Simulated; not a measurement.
Records of electronic-structure calculations.

### Honeycomb BP monolayer in a perpendicular field

The cell holds 2 atoms: 1 P and 1 B. Cell: a = 3.206 Å, b = 3.206 Å, c = 18.000 Å, α = 90.0°, β = 90.0°, γ = 120.0°. Vacuum lies along c.

* method: plane-wave DFT, PBE-D3(BJ), built-in PAW (and 1 further level or step)
* program: unnamed code
* settings of one run: cutoff 420 eV, 18×18×1 k-mesh, smearing width 0.02585 eV, 1 layers, stack honeycomb BP monolayer
* cost: 4 runs, 26 s in all on 2 threads of Arm Neoverse V1, shared host (the runs of this entry)
* notes: The program’s warnings: xc potential rough in thin density. Semilocal functionals give gaps that are too small, and excitons are not included.
* gap without field: 0.890 eV
* ionisation energy, upper face: 5.11 eV
* electron affinity, upper face: 4.22 eV
* equivalent conductor thickness, atoms held: 2.67 Å

The induced dipole equals that of a perfect conductor 2.67 Å thick, for a flat layer of atoms; an out-of-plane ε follows only once a thickness t is chosen, by 1 − 1/ε = 2.67 Å / t. The gap stays within 0.01 eV of 0.89 eV over the fields run, up to 0.1 V/Å in size.

**1T-VSeTe monolayer in a perpendicular field**

The cell holds 3 atoms: 1 Te, 1 V and 1 Se. Cell: a = 3.429 Å, b = 3.429 Å, c = 21.316 Å, α = 90.0°, β = 90.0°, γ = 120.0°. Vacuum lies along c.

```xyz
3
Lattice="3.4291 0.0000 0.0000 -1.7146 2.9697 0.0000 0.0000 0.0000 21.3158" Properties=species:S:1:pos:R:3
Te    1.7146    0.9899    9.0000
V     0.0000    0.0000   10.8390
Se    0.0000    1.9798   12.3158
```

- method: plane-wave DFT, PBE-D3(BJ), built-in PAW (and 1 further level or step)
- program: unnamed code
- settings of one run: cutoff 420 eV, 18×18×1 k-mesh, smearing width 0.02585 eV, collinear spin, 1 layers, stack 1T-VSeTe monolayer, starting moments -0.05 0.79 -0.02 μB
- cost: 4 runs, 5 min in all on 2 threads of Arm Neoverse V1, shared host (the runs of this entry)
- notes: The run is spin-polarised, with a total moment of 0.85 μB a cell (absolute 1.09). The program’s warnings: xc potential rough in thin density. There is no gap over 0.03 eV, with or without the field. For an open d or f shell that can be the fault of a semilocal functional without a Hubbard term. Spin-orbit coupling is left out, which matters for the bands of elements this heavy.
- gap without field: none
- work function, upper face: 4.96 eV
- step between the vacuum levels: 0.570 eV
- equivalent conductor thickness, atoms held: 5.81 Å

The induced dipole equals that of a perfect conductor 5.81 Å thick, while the outer atoms lie 3.32 Å apart. The two faces differ: the vacuum level above lies 0.57 eV higher than the one below.

[Logs are printed without paths, hosts, clocks, repeated set-up lines and the standing remarks that a program may print on its own settings, such as how far it seeks lower states.]

[Hosts, paths, dates, database ids (printed as entryN), source tags and the programs' standing remarks are cut or masked in the printed files.]

[Maps of the electrostatic potential energy from the program leave out the sawtooth potential of an applied field or a dipole correction, so their vacuum need not be flat; planar profiles and work functions include it.]
